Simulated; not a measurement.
# Lattice dynamics of GaSb (model cell, started as rocksalt type), part 2 of 2

Wanted: vibrations and spectra of GaSb (model cell, started as rocksalt type); the cell is already relaxed. After the zone centre comes a 4×4×4 q mesh on a 12×12×12 k mesh.

DFT LDA, scalar-relativistic, plane waves, PAW.

So far. Step 2 (Linear response at the zone centre): Before it was imposed, the acoustic sum rule was missed by 1.5e-6 eV/Å². Small misses are needed for a sound result but don't prove that mesh and cutoff are converged. The lowest optical mode is real, 121 cm⁻¹.

The structure was built from a prototype and need not be the compound's stable phase.

## 3. Phonons on a q mesh

Stability and thermal properties need the whole zone. Linear response on a 4×4×4 q mesh gives force constants as far as a supercell of that size would.

File input.yaml:

```yaml
crystal:
  lattice:
    - [0.0, 2.8225905419, 2.8225905419]
    - [2.8225905419, 0.0, 2.8225905419]
    - [2.8225905419, 2.8225905419, 0.0]
  atoms:
    - { symbol: Ga, position: [0.0, 0.0, 0.0] }
    - { symbol: Sb, position: [0.5, 0.5, 0.5] }
kpoints:
  mp_grid: { grid: [12, 12, 12] }
hamiltonian:
  xc: lda
scf:
  occupations: { method: methfessel_paxton, width: 0.15 }
output:
  eigenvalues: true
phonons:
  method: dfpt
  qmesh: [4, 4, 4]
  temperatures: { t_max: 1000, t_step: 50 }
  qpath:
    path:
      - [[0.0, 0.0, 0.0], [0.5, 0.0, 0.5], [0.625, 0.25, 0.625]]
      - [[0.375, 0.375, 0.75], [0.0, 0.0, 0.0], [0.5, 0.5, 0.5], [0.5, 0.25, 0.75], [0.5, 0.0, 0.5]]
    npoints: 10
```

Command:

```
dft run input.yaml --threads 4 --pin off --max-ram 7168MiB --backend cpu --events-out ev --progress --plain --runs-dir out
```

Numbers of over 12 decimals in the logs are rounded to 6 here.

Output:

```text
[...]
Crystal: 2 atoms, lattice volume = 44.975 Å³
Basis set: ecut = 420 eV, 893 PW (Γ), exchange–correlation on 54×54×54 points (8 copies of the dense FFT grid, shifted against one another)
Bands: 18, of which v1, the nominal top of the filled ones, is band 14 counted from 1 (13 counted from 0)
Symmetry: 48 space group operations
k-points: 72 of 1728
[...]
SCF iter   1: F=—  HF=-10042.746290 eV  |F-HF|=—  |Δ(HF+E_count)|=         —  Δρ=6.81e-3  dr2=7.24e-3  ethr=1.77e-3  ⟨swp⟩=5.2  Hψ=6173  notcnv=0
[...]
SCF iter  10: F=-10042.742224 eV  HF=-10042.742224 eV  |F-HF|=0.00e0  |Δ(HF+E_count)|=  1.46e-11  S|Δr|=    0.00e0  Δρ=3.34e-8  dr2=5.56e-13  ethr=1.00e-12  ⟨swp⟩=5.8  Hψ=5536  notcnv=0
SCF 1 converged in 10 iterations: F = -10042.742224 eV  dr2 = 5.56e-13
[...]
iter 1 solved again at ethr=2.44e-7 eV; its pass at ethr=3.10e-3 eV (dr2=6.84e-5 eV) is discarded
SCF iter   1: F=—  HF=-10042.742222 eV  |F-HF|=—  |Δ(HF+E_count)|=         —  Δρ=7.42e-7  dr2=3.16e-10  ethr=2.44e-7  ⟨swp⟩=2.4  Hψ=9115  notcnv=0
eigensolver tolerance schedule: the retry pair's looser diagonalisation over-reported the residual by 216230.73 of it (diagonalisation noise at an unbounded share of the residual, at the tolerance the schedule requests for it); recorded, not acted on — ethr = c·dr2/N_el stays at c = 1.0e-1
[...]
SCF iter   2: F=—  HF=-10042.742224 eV  |F-HF|=—  |Δ(HF+E_count)|=   2.83e-6  S|Δr|=    0.00e0  Δρ=4.08e-7  dr2=7.34e-11  ethr=1.13e-12  ⟨swp⟩=4.0  Hψ=3833  notcnv=0
[...]
SCF iter   5: F=-10042.742224 eV  HF=-10042.742224 eV  |F-HF|=3.64e-12  |Δ(HF+E_count)|=  3.64e-12  S|Δr|=    0.00e0  Δρ=6.83e-8  dr2=2.80e-12  ethr=1.00e-12  ⟨swp⟩=2.1  Hψ=2592  notcnv=0
SCF 2 converged in 5 iterations: F = -10042.742224 eV  dr2 = 2.80e-12
phonons: the bands overlap, so this run is a metal and interpolates without the dipole-dipole term. If the crystal is really an insulator or semiconductor, its LO-TO splitting is missing
NSCF: frozen V_eff on 72 k-points
[...]
DFPT response loops at q = (0, 0, 0) (fractional): preconditioner auto → Kerker (q_TF=auto, 2.521 Å⁻¹) (partly filled bands, converged f_vac=0.000); β = 1.00, the filter's whole step (`scf.mixing.beta` (0.50) is not read by the response loops under this deck's `scf.mixing.preconditioner`; to damp them name `kerker` or `kerker_dos`, under which they read `scf.mixing.beta`, and type it under 1.00, their step now; both keys bind the ground state too); Broyden in place of MSR1
[...]
SCF converged after 10 iterations
[...]
Free energy (F): -10042.742224 eV
[...]
Internal energy: -10042.742324 eV  (E = F + TS)
E sigma→0 (E₀):  -10042.742249 eV
Entropy (-TS):   0.000100 eV (0.050 meV/atom)
Fermi energy:    10.525135 eV
[...]
--- Band table (eV; the first three rows and the last of 72) ---
  k-point 0: bands = [... 10 lower, -1.8845, 10.6481, 10.6481, 10.6481, 10.7237, 16.9073, 16.9073, 16.9073]
  k-point 1: bands = [... 10 lower, -1.7910, 9.1720, 10.6439, 10.6439, 11.9373, 16.3647, 16.3647, 16.5098]
  k-point 2: bands = [... 10 lower, -1.5119, 7.5721, 10.6467, 10.6467, 12.7097, 15.3645, 15.3645, 15.8240]
  k-point 71: bands = [... 10 lower, 1.7801, 4.4441, 6.1523, 6.1523, 12.8279, 13.9313, 17.4043, 17.4043]
--- Phonons (Γ-DFPT): 2 representative perturbations + reference (Σ response iterations 6) ---
  ASR residual: 2.909e-6 → 0.000e0 eV/Å²; symmetrization residual: 4.709e-5 eV/Å²
  ASR residual per site (eV/Å²): 5.79e-8 2.91e-6
  Γ frequencies (cm⁻¹): 0.00 0.00 0.00 121.17 121.17 121.17
--- Phonons (arbitrary-q DFPT): 8 irreducible q on the 4×4×4 mesh ---
  q = [0.0000, 0.0000, 0.0000] (star 1, of the zone-centre solve; hermiticity 3.93e-5, symmetrization 7.85e-12): -0.00 -0.00 0.00 121.17 121.17 121.17
  q = [0.0000, 0.0000, 0.2500] (star 8, 2 solved perturbations on 936 of 1728 k-point pairs; hermiticity 1.33e-5, symmetrization 3.49e-12): 41.84 41.84 82.67 100.04 100.04 115.90
[...]
q = [0.0000, 0.2500, 0.2500] (star 6, 4 solved perturbations in 1608 linear systems a pass and spin channel, the states on 510 of 1728 k-point pairs; hermiticity 2.23e-5, symmetrization 1.00e-12): 18.02 18.02 82.82 125.04 131.53 131.53
[...]
sum rule: each row above includes the acoustic sum rule's correction from the zone centre's row sums; it moved no ω² by more than (0.08 cm⁻¹)²
  mesh force constants: q→R imaginary residual 6.92e-18; ASR residual 2.909e-6 → 0.000e0 eV/Å²; symmetrization residual 8.882e-16 eV/Å²
  interpolated dispersion: 62 rows × 6 modes
  density of states and harmonic sums: on the 20×20×20 q-mesh, interpolated from the force constants of a 4×4×4 supercell (no non-analytic term)
  largest difference from the sums on the solved wave vectors: F 8.28e-3 eV, S 1.19e-5 and C_V 3.62e-6 eV/K
  zero-point energy: 0.035370 eV/cell   skipped modes (ω ≤ 0): 8, of them read as no rigid motion or as one in doubt: 5 (4.500e-3 modes/cell left out, lowest -10.93 cm⁻¹)   left out of the sums: 8.12e-4 of the cell's modes: C_V's classical limit lies that fraction below 3 k_B per atom; for a crystal, a wire or a layer, F and S can be off by more, and a phonons.interpolated_qmesh denser along its periods is the remedy for the sampling
```

Run time: 2.1 min. Hardware: 4 threads of AMD EPYC 9R45 (Zen 5), shared host; peak memory 3.4 GiB.

Numbers from this step:

```yaml
sum_rule_residual_before_enforcement: 2.91e-6 eV/Å²
lowest_frequency_on_the_path: -10.93 cm⁻¹
highest_frequency_on_the_path_or_at_a_solved_wavevector: 152.7 cm⁻¹
lowest_mode_on_the_q_mesh_acoustic_modes_at_gamma_apart: 14.15 cm⁻¹
```

Frequencies (cm⁻¹) solved at each irreducible wavevector; negative means imaginary. Frequencies by wavevector, by row:

| q in reciprocal lattice units | star | mode 1 | mode 2 | mode 3 | mode 4 | mode 5 | mode 6 |
| --- | --- | --- | --- | --- | --- | --- | --- |
| 0 0 0 | 1 | 0 | 0 | 0 | 121.2 | 121.2 | 121.2 |
| 0 0 0.25 | 8 | 41.8 | 41.8 | 82.7 | 100 | 100 | 115.9 |
| 0 0 -0.5 | 4 | 78.8 | 78.8 | 108.9 | 113.6 | 113.6 | 138.3 |
| 0 0.25 0.25 | 6 | 18 | 18 | 82.8 | 125 | 131.5 | 131.5 |
| 0 0.25 -0.5 | 24 | 52 | 75.8 | 76.8 | 124.1 | 130.8 | 146.6 |
| 0 0.25 -0.25 | 12 | 44.6 | 57.9 | 101.5 | 116.7 | 129.7 | 130.2 |
| 0 -0.5 -0.5 | 3 | 14.2 | 14.2 | 51.7 | 140.5 | 140.5 | 148.5 |
| 0.25 -0.5 -0.25 | 6 | 47.4 | 47.4 | 96 | 126.5 | 138.3 | 138.3 |

Interpolated from a 4×4×4 q mesh. The phonon branches at the labelled points (cm⁻¹):

| point | branch 1 | branch 2 | branch 3 | branch 4 | branch 5 | branch 6 |
| --- | --- | --- | --- | --- | --- | --- |
| Γ | 0 | 0 | 0 | 121 | 121 | 121 |
| halfway | 18 | 18 | 83 | 125 | 132 | 132 |
| X | 14 | 14 | 52 | 140 | 140 | 148 |
| halfway | 34 | 46 | 51 | 134 | 136 | 151 |
| U | 50 | 54 | 82 | 124 | 130 | 152 |
| jump to K | 50 | 54 | 82 | 124 | 130 | 152 |
| halfway | 39 | 46 | 90 | 106 | 116 | 123 |
| Γ | 0 | 0 | 0 | 121 | 121 | 121 |
| halfway | 42 | 42 | 83 | 100 | 100 | 116 |
| L | 79 | 79 | 109 | 114 | 114 | 138 |
| halfway | 62 | 73 | 92 | 123 | 136 | 137 |
| W | 47 | 47 | 96 | 126 | 138 | 138 |
| halfway | 30 | 51 | 68 | 131 | 133 | 151 |
| X | 14 | 14 | 52 | 140 | 140 | 148 |

The phonon branches as a text plot (rows in cm⁻¹):

```
    149 |           ********                                *****
    142 |        ******     *                           *  *   **
    136 |       *      **    **                *************  **
    129 |      *        ********              *     *    *****
    122 |** ****          ***  **    *****   *     ******
    115 |  ****              *********   ****   ****
    108 |                       * **      *    ****
    102 |                   ***  *         *****   *
     95 |       *          *   *             *      *** ****
     88 |        *              *                      *    *
     81 |      *  **      *                 *    ****
     74 |                *       *              * ** **      *
     67 |    **                            *   *    ** *
     61 |           *   *  ****   **          *       ***
     54 |            ******    *          *  *          *    ****
     47 |   *          * ****** *                        ****
     40 |               *      **   *       *               *
     33 |  *           *         *       * *                 * *
     27 |                         **                          *
     20 |  *****      *           ****  * *                    **
     13 | *         **               *                          *
      6 |       *                        *
     -1 |*                          * ***
     -7 |        ***                 *
         Γ           X  U|K            Γ         L        W     X
```

Tetrahedra on a 20×20×20 mesh, mean over bins of 2 cm-1. Interpolated from a 4×4×4 q mesh. The phonon density of states by wavenumber; read off at these points:

| wavenumber (cm⁻¹) | phonon density of states (1/cm⁻¹/cell) |
| --- | --- |
| -11.0 | 0 |
| -5.0 | 1.7e-4 |
| 1.0 | 9.7e-4 |
| 5.0 | 0.0019 |
| 11.0 | 0.00412 |
| 17.0 | 0.00836 |
| 23.0 | 0.0165 |
| 29.0 | 0.0214 |
| 35.0 | 0.0255 |
| 39.0 | 0.0291 |
| 45.0 | 0.0372 |
| 51.0 | 0.0508 |
| 57.0 | 0.0468 |
| 63.0 | 0.0540 |
| 69.0 | 0.0469 |
| 73.0 | 0.0361 |
| 79.0 | 0.0258 |
| 85.0 | 0.0427 |
| 91.0 | 0.0432 |
| 93.0 | 0.0452 |
| 97.0 | 0.0299 |
| 103.0 | 0.0170 |
| 107.0 | 0.0219 |
| 113.0 | 0.0406 |
| 119.0 | 0.0726 |
| 125.0 | 0.0939 |
| 131.0 | 0.145 |
| 137.0 | 0.0778 |
| 141.0 | 0.0508 |
| 147.0 | 0.0323 |
| 153.0 | 0.00178 |

Phonopy on the run's constants, 17x17x17 mesh, Gaussian sigma 2.0 cm-1. Interpolated from a 4×4×4 q mesh. The partial phonon density of states by wavenumber; read off at these points; values in 1/cm⁻¹/cell:

| wavenumber (cm⁻¹) | Ga | Sb |
| --- | --- | --- |
| -20.0 | 0 | 0 |
| -15.0 | 3.4e-5 | 3.6e-5 |
| -10.0 | 2.3e-4 | 3.4e-4 |
| -5.0 | 3.1e-4 | 5.1e-4 |
| 0.0 | 1.2e-4 | 2.1e-4 |
| 5.0 | 3.1e-4 | 5.0e-4 |
| 10.0 | 0.00209 | 0.00340 |
| 15.0 | 0.00243 | 0.00421 |
| 20.0 | 0.00392 | 0.00656 |
| 25.0 | 0.00779 | 0.0135 |
| 30.0 | 0.00699 | 0.0125 |
| 35.0 | 0.00868 | 0.0167 |
| 40.0 | 0.00965 | 0.0199 |
| 45.0 | 0.0130 | 0.0243 |
| 50.0 | 0.0175 | 0.0327 |
| 51.1 | 0.0177 | 0.0331 |
| 55.0 | 0.0139 | 0.0313 |
| 60.0 | 0.0124 | 0.0378 |
| 64.1 | 0.0112 | 0.0419 |
| 65.0 | 0.0107 | 0.0403 |
| 70.0 | 0.00912 | 0.0319 |
| 75.0 | 0.00842 | 0.0291 |
| 80.0 | 0.00662 | 0.0208 |
| 85.0 | 0.0105 | 0.0283 |
| 90.0 | 0.00936 | 0.0320 |
| 95.0 | 0.00670 | 0.0276 |
| 100.0 | 0.00777 | 0.0160 |
| 105.0 | 0.0162 | 0.00507 |
| 110.0 | 0.0237 | 0.00580 |
| 115.0 | 0.0403 | 0.0118 |
| 120.0 | 0.0594 | 0.0162 |
| 125.0 | 0.0719 | 0.0173 |
| 130.0 | 0.0848 | 0.0306 |
| 131.5 | 0.0877 | 0.0347 |
| 132.7 | 0.0837 | 0.0349 |
| 135.0 | 0.0679 | 0.0301 |
| 140.0 | 0.0343 | 0.0215 |
| 145.0 | 0.0184 | 0.0151 |
| 150.0 | 0.0139 | 0.0137 |
| 155.0 | 0.00109 | 0.00116 |
| 160.0 | 0 | 0 |

Second derivatives of the energy by pair, one row for each kind of neighbour of each atom listed. Each entry sums the pair over the periodic images of the supercell that the q mesh stands for, and in a polar crystal it holds the long-range dipole part too. Force constants by pair, by row:

| atom | neighbour | distance (Å) | third of the trace (eV/Å²) | along the pair's line (eV/Å²) |
| --- | --- | --- | --- | --- |
| Ga1 | itself | 0 | 3.289 | – |
| Ga1 | Sb | 2.823 | -0.3095 | -1.327 |
| Ga1 | Ga | 3.992 | -0.0674 | -0.1946 |
| Ga1 | Sb | 4.889 | 0.0221 | 0.0595 |
| Ga1 | Ga | 5.645 | -0.0804 | -0.2947 |
| Ga1 | Sb | 6.312 | -0.0184 | -0.0209 |
| Ga1 | Ga | 6.914 | -0.0048 | -0.0129 |
| Sb2 | itself | 0 | 3.624 | – |
| Sb2 | Ga | 2.823 | -0.3095 | -1.327 |
| Sb2 | Sb | 3.992 | -0.2074 | -0.6084 |
| Sb2 | Ga | 4.889 | 0.0221 | 0.0595 |
| Sb2 | Sb | 5.645 | 0.0479 | 0.1367 |
| Sb2 | Ga | 6.312 | -0.0184 | -0.0209 |
| Sb2 | Sb | 6.914 | 0.0081 | 0.0134 |

Symmetry leaves 8 wavevectors to solve. The lowest mode among them, the acoustic zeros apart, lies at q = (0, -0.5, -0.5) and is real, 14.2 cm⁻¹. Between them the interpolated path dips to 11i cm⁻¹.

## 4. Isotope substitution, element Ga, natural mass 69.723 amu

An isotope changes the mass and not the force constants, so no new electronic calculation is needed; the shifts show which modes move this element.

The same force constants with the mass of Ga changed from 69.723 to 70.925 u (phonopy, no LO-TO term). Both lists are sorted by frequency; levels can cross, so a row need not hold one and the same mode. Modes under 3 cm⁻¹ are left out. Isotope shifts, by row:

| q | rank | natural mass (cm⁻¹) | changed mass (cm⁻¹) |
| --- | --- | --- | --- |
| 0 0 0 | 4 | 121.2 | 120.5 |
| 0 0 0 | 5 | 121.2 | 120.5 |
| 0 0 0 | 6 | 121.2 | 120.5 |
| 0 0 0.25 | 1 | 41.84 | 41.8 |
| 0 0 0.25 | 2 | 41.84 | 41.8 |
| 0 0 0.25 | 3 | 82.67 | 82.54 |
| 0 0 0.25 | 4 | 100 | 99.27 |
| 0 0 0.25 | 5 | 100 | 99.27 |
| 0 0 0.25 | 6 | 115.9 | 115.1 |
| 0 0 -0.5 | 1 | 78.83 | 78.83 |
| 0 0 -0.5 | 2 | 78.83 | 78.83 |
| 0 0 -0.5 | 3 | 108.9 | 108.9 |
| 0 0 -0.5 | 4 | 113.6 | 112.6 |
| 0 0 -0.5 | 5 | 113.6 | 112.6 |
| 0 0 -0.5 | 6 | 138.3 | 137.2 |
| 0 0.25 0.25 | 1 | 18.02 | 17.95 |
| 0 0.25 0.25 | 2 | 18.02 | 17.95 |
| 0 0.25 0.25 | 3 | 82.82 | 82.82 |
| 0 0.25 0.25 | 4 | 125 | 124 |
| 0 0.25 0.25 | 5 | 131.5 | 130.9 |
| 0 0.25 0.25 | 6 | 131.5 | 130.9 |

A mode of this element alone would shift by -0.85 %. The highest zone-centre frequency without the field goes from 121.2 to 120.5 cm⁻¹ (-0.5 %). The product of the frequency ratios over all optical modes at Γ is 0.984; the product rule, (m/m′)^(3k/2) (M′/M)^(3/2) with k = 1 such atoms and M the mass of the cell, gives 0.984.

## 5. Another isotope, element Sb, natural mass 121.76 amu

The same for Sb, from 121.76 to 122.90 u.

A mode of this element alone would shift by -0.47 %. The highest zone-centre frequency without the field goes from 121.2 to 121.0 cm⁻¹ (-0.2 %). The product of the frequency ratios over all optical modes at Γ is 0.995; the product rule, (m/m′)^(3k/2) (M′/M)^(3/2) with k = 1 such atoms and M the mass of the cell, gives 0.995.

## 6. Results

| Property | Result |
| --- | --- |
| space group (within 0.01 Å) | Fm-3m |
| volume per atom | 22.5 Å³ |
| electronic character | no gap on this mesh |
| highest optical mode at the zone centre (no LO-TO term) | 121 cm⁻¹ |
| lowest optical zone-centre mode | 121 cm⁻¹ |
| lowest mode on the q mesh (acoustic modes at Γ apart) | 14.2 cm⁻¹ |
| highest frequency on the path or at a solved wavevector | 153 cm⁻¹ |
| imaginary modes on the 4×4×4 q mesh | none |

**Reading.** No mode is imaginary at the 8 irreducible wavevectors solved, but between them the interpolated path dips to 10.9i cm⁻¹, so stability is not settled. The optical modes at Γ form one degenerate level at 121 cm⁻¹. With no gap, or one that is small against the smearing, the frequencies hang on the k mesh and the smearing, most of all near Kohn anomalies. Spin-orbit coupling is left out, which can matter for the heavy elements here. The starting cell was built on a prototype and not taken from a measurement, so the phase need not exist. These are harmonic frequencies at zero temperature: anharmonic shifts, linewidths and thermal expansion are left out.

[Logs are printed without paths, hosts, clocks, repeated set-up lines and the standing remarks that a program may print on its own settings, such as how far it seeks lower states.]

[Hosts, paths, dates, database ids (printed as entryN), source tags and the programs' standing remarks are cut or masked in the printed files.]
